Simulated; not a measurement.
# Simulated STM of V monolayer on Cr(110), started antiferromagnetic, part 2 of 4

Wanted: filled- and empty-state images of V monolayer on Cr(110), started antiferromagnetic.

Plane-wave DFT, PBE, built-in PAW (the session's first sound run).

So far, work function, upper face (eV): step 2 (relaxing the slab) 4.89.

### 3. Images and spectra

This step: plane-wave DFT, PBE, built-in PAW; Tersoff-Hamann images.

In the Tersoff-Hamann model the current follows the density of the states between the Fermi level and the bias, at the tip's place. That density is a faint tail, so the mesh is dense, empty bands are added and converged tightly, and narrow windows give the spectrum.

The input, input.yaml:

```yaml
crystal:
  lattice:
    - [4.0729350596, 0.0, 0.0]
    - [0.0, 2.88, 0.0]
    - [0.0, 0.0, 25.1458701193]
  atoms:
    - { symbol: Cr, position: [0.0, 0.0, 0.3380276745] }
    - { symbol: Cr, position: [0.5, 0.5, 0.3380276745] }
    - { symbol: Cr, position: [0.0, 0.5, 0.4190138373] }
    - { symbol: Cr, position: [0.5, 0.0, 0.4190138373] }
    - { symbol: Cr, position: [0.0, 0.0, 0.4990198948] }
    - { symbol: Cr, position: [0.5, 0.5, 0.4990198896] }
    - { symbol: Cr, position: [0.0, 0.5, 0.578648299] }
    - { symbol: Cr, position: [0.5, 0.0, 0.5786482824] }
    - { symbol: V, position: [0.0, 0.0, 0.6596689756], spin: 3.0 }
    - { symbol: V, position: [0.5, 0.5, 0.659668973], spin: -3.0 }
magnetization:
  spin_polarized: true
kpoints:
  mp_grid: { grid: [16, 20, 1] }
hamiltonian:
  xc: pbe
scf:
  occupations: { method: fermi_dirac, width: 0.05 }
  convergence: { dr2_threshold: 1.0e-09 }
  n_extra_bands: 22
efield:
  axis: 3
  dipole_correction: true
  ramp_position: 0.97
  ramp_width: 0.06
output:
  band_densities:
    - { e_range: [-0.3, 0] }
    - { e_range: [-1.0, 0] }
    - { e_range: [-2.0, 0] }
    - { e_range: [0, 0.3] }
    - { e_range: [0, 1.0] }
    - { e_range: [0, 2.0] }
    - { e_range: [-2.0, -1.8] }
    - { e_range: [-1.8, -1.6] }
    - { e_range: [-1.6, -1.4] }
    - { e_range: [-1.4, -1.2] }
    - { e_range: [-1.2, -1.0] }
    - { e_range: [-1.0, -0.8] }
    - { e_range: [-0.8, -0.6] }
    - { e_range: [-0.6, -0.4] }
    - { e_range: [-0.4, -0.2] }
    - { e_range: [-0.2, 0.0] }
    - { e_range: [0.0, 0.2] }
    - { e_range: [0.2, 0.4] }
    - { e_range: [0.4, 0.6] }
    - { e_range: [0.6, 0.8] }
    - { e_range: [0.8, 1.0] }
    - { e_range: [1.0, 1.2] }
    - { e_range: [1.2, 1.4] }
    - { e_range: [1.4, 1.6] }
    - { e_range: [1.6, 1.8] }
    - { e_range: [1.8, 2.0] }
  band_residual_tolerance: 0.0001
  dos: { projected: true, e_range: [-5, 4] }
  write_potential: true
  write_density: true
  volumetric_format: npy
```

On the command line:

```sh
dft run input.yaml --threads 4 --pin off --max-ram 6144MiB --backend cpu --events-out ev --progress --plain --runs-dir out
```

Numbers of over 12 decimals in the logs are rounded to 6 here.

What it wrote:

```text
[...]
Crystal: 10 atoms, lattice volume = 294.962 Å³
Basis set: ecut = 420 eV, 5777 PW (Γ)
Bands: 91, of which v1, the nominal top of the filled ones, is band 69 counted from 1 (68 counted from 0)
Symmetry: 4 space group operations
k-points: 99 of 320
[...]
Starting moments: Σ|m| = 6 μB on 2 of 10 sites
[...]
SCF iter   1: F=—  HF=-32863.098696 eV  |F-HF|=—  |Δ(HF+E_count)|=         —  Δρ=9.10e-2 (↑9.10e-2 ↓9.10e-2)  dr2=1.00e2  dr2_m=8.84e0  M=0.001 μB ∫|m|=0.966 μB  β_m=0.30  ethr=3.10e-3  p=0.000 e·Å  D=4.21e-7 V/Å  ΔV_dip=-0.00 eV  dr2_dipole=2.28e1  V_vac-E_F(+/−)=7.11/7.11 eV  ⟨swp⟩=8.3  Hψ=81350  notcnv=0  defer=83
[...]
SCF iter  29: F=-32842.665280 eV  HF=-32842.665280 eV  |F-HF|=1.02e-9  |Δ(HF+E_count)|=  1.38e-10  Δρ=1.86e-7 (↑1.86e-7 ↓1.45e-7)  dr2=8.89e-10  dr2_m=6.69e-12  M=0.000 μB ∫|m|=9.685 μB  ethr=1.00e-12  p=-0.003 e·Å  D=-1.65e-3 V/Å  ΔV_dip=0.04 eV  dr2_dipole=2.63e-10  V_vac-E_F(+/−)=4.91/4.86 eV  ⟨swp⟩=13.3  Hψ=68894  notcnv=0
SCF 1 converged in 29 iterations: F = -32842.665280 eV  dr2 = 8.89e-10
[...]
Starting moments: Σ|m| = 20.36 μB on 10 of 10 sites
SCF iter   1: F=—  HF=-32864.098137 eV  |F-HF|=—  |Δ(HF+E_count)|=         —  Δρ=1.15e-1 (↑1.15e-1 ↓9.31e-2)  dr2=9.95e1  dr2_m=1.64e1  M=0.128 μB ∫|m|=5.960 μB  β_m=0.31  ethr=3.10e-3  p=0.000 e·Å  D=4.21e-7 V/Å  ΔV_dip=-0.00 eV  dr2_dipole=2.36e1  V_vac-E_F(+/−)=7.11/7.11 eV  ⟨swp⟩=8.6  Hψ=82150  notcnv=0  defer=30
[...]
efield: sawtooth ramp at fractional position 0.9700 (kept from the solve that this one continues, or follows in the run), width 0.0600; the density the first Hamiltonian is built on has a dipole p = 0.000 e·Å; the dipole correction subtracts the counter field D = 4.21e-7 V/Å, which shifts the + side's vacuum level by -0.00 eV against the − side's; the planar-averaged density in the ramp window peaks in size at 4.2e-6 e/Å³
[...]
SCF iter   2: F=—  HF=-32843.969894 eV  |F-HF|=—  |Δ(HF+E_count)|=    2.01e1  Δρ=5.43e-2 (↑5.43e-2 ↓5.03e-2)  dr2=1.76e1  dr2_m=6.32e0  M=0.102 μB ∫|m|=7.671 μB  β_m=0.39  ethr=3.10e-3  p=-0.003 e·Å  D=-1.65e-3 V/Å  ΔV_dip=0.04 eV  dr2_dipole=6.70e0  V_vac-E_F(+/−)=6.36/6.32 eV  ⟨swp⟩=3.3  Hψ=45830  notcnv=0  defer=1402
[...]
SCF iter   4: F=—  HF=-32842.641646 eV  |F-HF|=—  |Δ(HF+E_count)|=   1.67e-1  Δρ=9.06e-3 (↑9.01e-3 ↓9.06e-3)  dr2=1.20e-1  dr2_m=2.10e-1  M=-0.020 μB ∫|m|=8.406 μB  β_m=0.76  ethr=1.01e-3  p=-0.002 e·Å  D=-1.45e-3 V/Å  ΔV_dip=0.04 eV  dr2_dipole=4.12e-2  V_vac-E_F(+/−)=5.07/5.04 eV  ⟨swp⟩=4.7  Hψ=32911  notcnv=0  defer=1002
[...]
solved again in the potential of the output density, not every published eigenvalue holds within its bar: in spin ↑, 2833 eigenvalues moved, the lowest at band 0; the one that moved furthest (k=98, band 0), published at -67.420 eV, moved by 0.00027 eV, against a bar of 0.00014 eV; in spin ↓, 2786 eigenvalues moved, the lowest at band 0; the one that moved furthest (k=98, band 7), published at -65.422 eV, moved by 0.0 [...]
[...]
NSCF: frozen V_eff on 99 k-points
[...]
SCF converged after 29 iterations
Magnetization: 0.0000 μB (69.0000 up, 69.0000 down)
Absolute magnetization: 9.6848 μB (∫|ρ↑−ρ↓|, with the PAW one-centre terms)
[...]
Per-site moments (μB) at R_I (Å): [(-1.856548, 1.028838), (1.856548, 1.028838), (1.123516, 1.020554), (-1.123516, 1.020554), (-0.853756, 1.017371), (0.853755, 1.017371), (0.559752, 1.017371), (-0.559752, 1.017371), (-0.052147, 1.028838), (0.052147, 1.028838)]
Free energy (F): -32842.665280 eV
[...]
Internal energy: -32842.601984 eV  (E = F + TS)
E sigma→0 (E₀):  -32842.633632 eV
Entropy (-TS):   -0.063296 eV (-6.330 meV/atom)
Fermi energy:    4.851156 eV
Dipole field:    D = -0.001636 V/Å  (p = -0.002666 e·Å, saw-weighted, corrected)
Work function:   Φ+ = 4.9054 eV   Φ− = 4.8643 eV
[...]
--- Band table (eV; the first three rows and the last of 198) ---
  k-point 0 ↑: bands = [... 65 lower, 4.2822, 4.5020, 4.8811, 5.2045, 5.4276, 5.6234, 5.6883, 5.7378, ... 18 higher]
  k-point 1 ↑: bands = [... 65 lower, 4.3319, 4.4570, 4.8316, 5.1896, 5.4126, 5.6007, 5.7152, 5.7406, ... 18 higher]
  k-point 2 ↑: bands = [... 65 lower, 4.2829, 4.4495, 4.7221, 5.1666, 5.3582, 5.3620, 5.7697, 5.8740, ... 18 higher]
  k-point 98 ↓: bands = [... 65 lower, 4.9081, 5.3145, 5.5366, 5.8398, 5.8731, 5.8807, 6.0173, 6.0255, ... 18 higher]
--- Band densities, each state counted as filled ---
  window                                       electrons  max residual (eV)  cut levels
  e_range: [-0.3, 0]                 1.250000 + 1.250000             3.8e-6           0
  e_range: [-1, 0]                   5.684375 + 5.684375             3.8e-6           0
  e_range: [-2, 0]                 14.759375 + 14.759375             3.8e-6           0
  e_range: [0, 0.3]                  1.159375 + 1.159375             1.5e-5           0
  e_range: [0, 1]                    6.325000 + 6.325000             4.8e-5           0
  e_range: [0, 2]                  17.403125 + 17.403125             4.4e-6           0
  e_range: [-2, -1.8]                1.843750 + 1.843750             3.1e-6           0
  e_range: [-1.8, -1.6]              1.746875 + 1.746875             3.0e-6           0
  e_range: [-1.6, -1.4]              1.628125 + 1.628125             2.9e-6           0
  e_range: [-1.4, -1.2]              1.959375 + 1.959375             2.9e-6           0
  e_range: [-1.2, -1]                1.896875 + 1.896875             3.1e-6           0
  e_range: [-1, -0.8]                1.425000 + 1.425000             2.8e-6           0
  e_range: [-0.8, -0.6]              1.287500 + 1.287500             2.7e-6           0
  e_range: [-0.6, -0.4]              1.059375 + 1.059375             3.0e-6           0
  e_range: [-0.4, -0.2]              1.090625 + 1.090625             3.1e-6           0
  e_range: [-0.2, 0]                 0.821875 + 0.821875             3.8e-6           0
  e_range: [0, 0.2]                  0.703125 + 0.703125             1.5e-5           0
  e_range: [0.2, 0.4]                1.106250 + 1.106250             1.5e-5           0
  e_range: [0.4, 0.6]                1.034375 + 1.034375             3.5e-5           0
  e_range: [0.6, 0.8]                1.459375 + 1.459375             4.8e-5           0
  e_range: [0.8, 1]                  2.021875 + 2.021875             4.0e-5           0
  e_range: [1, 1.2]                  2.568750 + 2.568750             3.2e-5           0
  e_range: [1.2, 1.4]                2.568750 + 2.568750             3.5e-5           0
  e_range: [1.4, 1.6]                2.168750 + 2.168750             3.6e-5           0
  e_range: [1.6, 1.8]                1.853125 + 1.853125             2.2e-5           0
  e_range: [1.8, 2]                  1.918750 + 1.918750             3.3e-6           0
```

The job ended after 13 min (4 threads of Arm Neoverse V2, shared host; peak memory 5 GiB; 51 min of CPU time).

This step gave:

```yaml
energy_at_zero_smearing: -32842.6336 eV
work_function_upper_face: 4.905 eV
work_function_lower_face: 4.864 eV
dipole_along_the_normal: -0.002666 e·Å
decay_constant_at_minus_0p3_v: 1.122 Å⁻¹
decay_constant_at_minus_1_v: 1.176 Å⁻¹
decay_constant_at_minus_2_v: 1.192 Å⁻¹
decay_constant_at_plus_0p3_v: 1.118 Å⁻¹
decay_constant_at_plus_1_v: 1.106 Å⁻¹
decay_constant_at_plus_2_v: 1.101 Å⁻¹
step_between_the_vacuum_levels: 0.04113 eV
```

Tip height over the top atom over a1 and a2. Constant current at the density 9.459e-05 e/Å^3, sample bias +0.3 V, tip polarisation 0.4 along the up spin.

Ten even steps from '_' (3.472 Å) to '@' (3.525 Å):
```
::::------====++++++++++++++++++++++++++++++++++====------::
--------====++++++++++++++++======++++++++++++++++====------
==========++++++++++++++==============++++++++++++++========
++++++++++++++++++++======----------======++++++++++++++++++
****************++++====----::::::----====++++**************
############****++++==----::::..::::----==++++****##########
%%%%%%%%%%####**++++==--::..........::--==++++**####%%%%%%%%
@@@@@@@@%%%%##****==--::....______....::--==****##%%%%@@@@@@
@@@@@@@@@@%%##****==--::..__________..::--==****##%%@@@@@@@@
@@@@@@@@@@%%##****==--::..__________..::--==****##%%@@@@@@@@
@@@@@@@@@@%%##****==--::..__________..::--==****##%%@@@@@@@@
@@@@@@@@%%%%##****==--::....______....::--==****##%%%%@@@@@@
%%%%%%%%%%####**++++==--::..........::--==++++**####%%%%%%%%
############****++++==----::::..::::----==++++****##########
****************++++====----::::::----====++++**************
++++++++++++++++++++======----------======++++++++++++++++++
==========++++++++++++++==============++++++++++++++========
--------====++++++++++++++++======++++++++++++++++====------
::::------====++++++++++++++++++++++++++++++++++====------::
::::::----====++++++++++++++++++++++++++++++++++====----::::
```
Columns: a1 from 0 to 0.967; rows upwards: a2 from 0 to 0.95.

Tip height over the top atom over a1 and a2. Constant current at the density 3.294e-04 e/Å^3, sample bias +1 V, tip polarisation 0.4 along the up spin.

Values in Å, 12 rows by 16 columns, each cell a mean:
```
3.495 3.496 3.499 3.501 3.501 3.499 3.496 3.492 3.491 3.494 3.497 3.500 3.502 3.501 3.498 3.495
3.496 3.498 3.501 3.502 3.502 3.500 3.496 3.493 3.492 3.494 3.498 3.501 3.503 3.502 3.499 3.497
3.498 3.500 3.502 3.504 3.504 3.501 3.497 3.493 3.493 3.495 3.499 3.502 3.504 3.503 3.501 3.499
3.500 3.502 3.504 3.505 3.505 3.502 3.498 3.494 3.493 3.496 3.500 3.503 3.505 3.505 3.503 3.501
3.502 3.503 3.505 3.507 3.506 3.503 3.499 3.495 3.494 3.496 3.500 3.504 3.507 3.506 3.504 3.502
3.503 3.504 3.506 3.507 3.506 3.503 3.499 3.495 3.494 3.497 3.501 3.505 3.507 3.507 3.505 3.503
3.503 3.504 3.506 3.507 3.506 3.503 3.499 3.495 3.494 3.497 3.501 3.505 3.507 3.507 3.505 3.503
3.501 3.502 3.505 3.506 3.505 3.502 3.498 3.495 3.494 3.496 3.500 3.504 3.506 3.506 3.504 3.501
3.499 3.501 3.503 3.505 3.504 3.501 3.497 3.494 3.493 3.495 3.499 3.503 3.505 3.504 3.502 3.500
3.497 3.498 3.501 3.503 3.503 3.500 3.496 3.493 3.492 3.495 3.498 3.502 3.503 3.502 3.500 3.497
3.495 3.497 3.500 3.502 3.502 3.499 3.496 3.493 3.492 3.494 3.497 3.501 3.502 3.501 3.498 3.496
3.494 3.496 3.499 3.501 3.501 3.499 3.496 3.492 3.491 3.494 3.497 3.500 3.502 3.500 3.498 3.495
```
Columns: a1 from 0 to 0.967; rows upwards: a2 from 0 to 0.95.

Tip height over the top atom over a1 and a2. Constant current at the density 1.522e-04 e/Å^3, sample bias -0.3 V, tip polarisation 0.4 along the up spin.

Ten even steps from '_' (3.485 Å) to '@' (3.511 Å):
```
----====++++++**********************************++++++====--
======++++++**************************************++++++====
++++++++++**************++++++++++++++**************++++++++
++******************++++++==========++++++******************
******************++++====----------====++++****************
############******++==----::::::::::----==++******##########
%%%%%%%%%%####**++++==--::..........::--==++++**####%%%%%%%%
@@@@@@%%%%%%##**++++--::....______....::--++++**##%%%%%%@@@@
@@@@@@@@%%%%##**++==--::..__________..::--==++**##%%%%@@@@@@
@@@@@@@@@@%%##**++==--::..__________..::--==++**##%%@@@@@@@@
@@@@@@@@%%%%##**++==--::..__________..::--==++**##%%%%@@@@@@
@@@@@@%%%%%%##**++++--::....______....::--++++**##%%%%%%@@@@
%%%%%%%%%%####**++++==--::..........::--==++++**####%%%%%%%%
############******++==----::::::::::----==++******##########
******************++++====----------====++++****************
++******************++++++==========++++++******************
++++++++++**************++++++++++++++**************++++++++
======++++++**************************************++++++====
----====++++++**********************************++++++====--
------==++++++**********************************++++++==----
```
Columns: a1 from 0 to 0.967; rows upwards: a2 from 0 to 0.95.

Tip height over the top atom over a1 and a2. Constant current at the density 4.683e-04 e/Å^3, sample bias -1 V, tip polarisation 0.4 along the up spin.

Values in Å, 12 rows by 16 columns, each cell a mean:
```
3.489 3.490 3.494 3.498 3.502 3.506 3.509 3.511 3.511 3.510 3.508 3.504 3.500 3.496 3.492 3.489
3.492 3.493 3.496 3.498 3.502 3.505 3.507 3.508 3.508 3.507 3.506 3.503 3.500 3.497 3.494 3.492
3.496 3.497 3.498 3.500 3.501 3.502 3.503 3.503 3.503 3.503 3.503 3.501 3.500 3.499 3.498 3.496
3.501 3.501 3.501 3.500 3.500 3.499 3.498 3.497 3.497 3.498 3.498 3.500 3.500 3.501 3.501 3.501
3.504 3.504 3.503 3.501 3.499 3.497 3.495 3.493 3.493 3.494 3.495 3.498 3.500 3.502 3.503 3.504
3.506 3.505 3.504 3.502 3.499 3.496 3.493 3.491 3.491 3.492 3.494 3.497 3.500 3.503 3.505 3.506
3.505 3.505 3.503 3.501 3.499 3.496 3.494 3.492 3.492 3.493 3.495 3.497 3.500 3.502 3.504 3.505
3.503 3.502 3.502 3.501 3.500 3.498 3.497 3.496 3.495 3.496 3.497 3.499 3.500 3.501 3.502 3.502
3.498 3.499 3.499 3.500 3.500 3.501 3.501 3.501 3.500 3.501 3.501 3.501 3.500 3.500 3.499 3.498
3.493 3.494 3.497 3.499 3.501 3.504 3.505 3.506 3.506 3.506 3.505 3.503 3.500 3.498 3.496 3.493
3.490 3.491 3.494 3.498 3.502 3.506 3.508 3.510 3.510 3.509 3.507 3.504 3.500 3.496 3.493 3.490
3.488 3.489 3.493 3.498 3.503 3.507 3.510 3.512 3.512 3.511 3.509 3.505 3.500 3.495 3.491 3.488
```
Columns: a1 from 0 to 0.967; rows upwards: a2 from 0 to 0.95.

Density over a1 and a2. Constant height 3.5 Å over the top atom, sample bias -1 V, tip polarisation 0.4 along the up spin.

Ten even steps from '0' (4.55 × 1e-4 e/Å³) to '9' (4.82 × 1e-4 e/Å³):
```
000122345678999999987654322100
001123445678889998887654432110
111223445667788888776654432211
222334445566666666666554443322
333444445555555555555554444433
444455544444444444444444555444
555555544433333233333444555555
666665544332222122223344556666
777666544332211111223344566677
777666544322111111122344566677
777666544332211111223344566677
666665544332222122223344556666
555555544433333233333444555555
444455544444444444444444555444
333444445555555555555554444433
222334445566666666666554443322
111223445667788888776654432211
001123445678889998887654432110
000122345678999999987654322100
000112345678999999987654321100
```
Columns: a1 from 0 to 0.967; rows upwards: a2 from 0 to 0.95.

Local density of states 4 A over the top atom against energy, zero at the Fermi level; values in e/(Å³ eV):

```tsv
energy (eV)	mean over the cell	over the first top atom	over the second top atom	over V (atom 9)	over Cr (atom 7)
-1.90	4.5e-6	4.1e-6	4.1e-6	4.1e-6	4.9e-6
-1.70	7.1e-6	6.4e-6	6.4e-6	6.4e-6	7.7e-6
-1.50	1.0e-5	9.9e-6	9.9e-6	9.9e-6	1.1e-5
-1.30	1.3e-5	1.2e-5	1.2e-5	1.2e-5	1.3e-5
-1.10	3.2e-5	3.1e-5	3.1e-5	3.1e-5	3.3e-5
-0.90	6.9e-5	6.7e-5	6.7e-5	6.7e-5	7.0e-5
-0.70	1.2e-4	1.2e-4	1.2e-4	1.2e-4	1.2e-4
-0.50	2.2e-4	2.2e-4	2.2e-4	2.2e-4	2.2e-4
-0.30	1.3e-4	1.2e-4	1.2e-4	1.2e-4	1.3e-4
-0.10	1.9e-4	1.9e-4	1.9e-4	1.9e-4	1.9e-4
0.10	1.1e-4	1.1e-4	1.1e-4	1.1e-4	1.1e-4
0.30	1.4e-4	1.4e-4	1.4e-4	1.4e-4	1.4e-4
0.50	9.0e-5	8.9e-5	8.9e-5	8.9e-5	9.0e-5
0.70	9.2e-5	9.1e-5	9.1e-5	9.1e-5	9.1e-5
0.90	1.2e-4	1.2e-4	1.2e-4	1.2e-4	1.2e-4
1.10	1.3e-4	1.3e-4	1.3e-4	1.3e-4	1.3e-4
1.30	7.9e-5	8.3e-5	8.3e-5	8.3e-5	7.5e-5
1.50	1.1e-4	1.1e-4	1.1e-4	1.1e-4	1.0e-4
1.70	7.9e-5	8.5e-5	8.5e-5	8.5e-5	7.3e-5
1.90	6.6e-5	7.5e-5	7.5e-5	7.5e-5	5.7e-5
```

[end of part 2 of 4]

[Logs are printed without paths, hosts, clocks, repeated set-up lines and the standing remarks that a program may print on its own settings, such as how far it seeks lower states.]

[Hosts, paths, dates, database ids (printed as entryN), source tags and the programs' standing remarks are cut or masked in the printed files.]
